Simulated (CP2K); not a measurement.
Two runs for the O K edge of malonaldehyde enol. Run A: CP2K XAS_TDP, all-electron GAPW, PBEh(45%), aug-cc-pVDZ, TDA, no relativity. Run B differs in one setting.

First lines with a strength over 0.0015. A:

| atom | energy (eV) | states | strength, one atom |
| --- | --- | --- | --- |
| O1 (bonded to C) | 526.02 | 1 | 0.0425 |
|  | 532.12 | 1 | 0.0016 |
|  | 533.34 | 1 | 0.0024 |
|  | 533.62 | 2 | 0.0015 |
|  | 534.16 | 1 | 0.0022 |
| O5 (bonded to C and H) | 530.48 | 1 | 0.0122 |
|  | 530.96 | 1 | 0.0176 |
|  | 533.44 | 1 | 0.0070 |
|  | 533.80 | 1 | 0.0069 |
|  | 534.11 | 1 | 0.0056 |

B:

| atom | energy (eV) | states | strength, one atom |
| --- | --- | --- | --- |
| O1 (bonded to C) | 530.69 | 1 | 0.0421 |
|  | 536.80 | 1 | 0.0016 |
|  | 538.02 | 1 | 0.0024 |
|  | 538.30 | 2 | 0.0015 |
|  | 538.83 | 1 | 0.0022 |
| O5 (bonded to C and H) | 535.77 | 1 | 0.0121 |
|  | 536.25 | 1 | 0.0174 |
|  | 538.73 | 1 | 0.0069 |
|  | 539.09 | 1 | 0.0069 |
|  | 539.40 | 1 | 0.0056 |

Which was it: the functional, scalar relativity switched on, the basis, GW2X switched on?

GW2X switched on. GW2X shifts an atom's lines together and keeps their spacings. Against PBEh(45%) in aug-cc-pVDZ, the leading lines move by +4.67 eV (O1, to 530.69) and +5.29 eV (O5, to 535.77).

Run times and hardware (CP2K, core-level spectrum, PBEh(45%), all-electron, C3H4O2, 9 atoms, basis aug-cc-pVDZ): 2 runs, 15 to 44 s each, on 2 threads of Arm Neoverse V2, shared host.

[Hosts, paths, dates, database ids (printed as entryN), source tags and the programs' standing remarks are cut or masked in the printed files.]
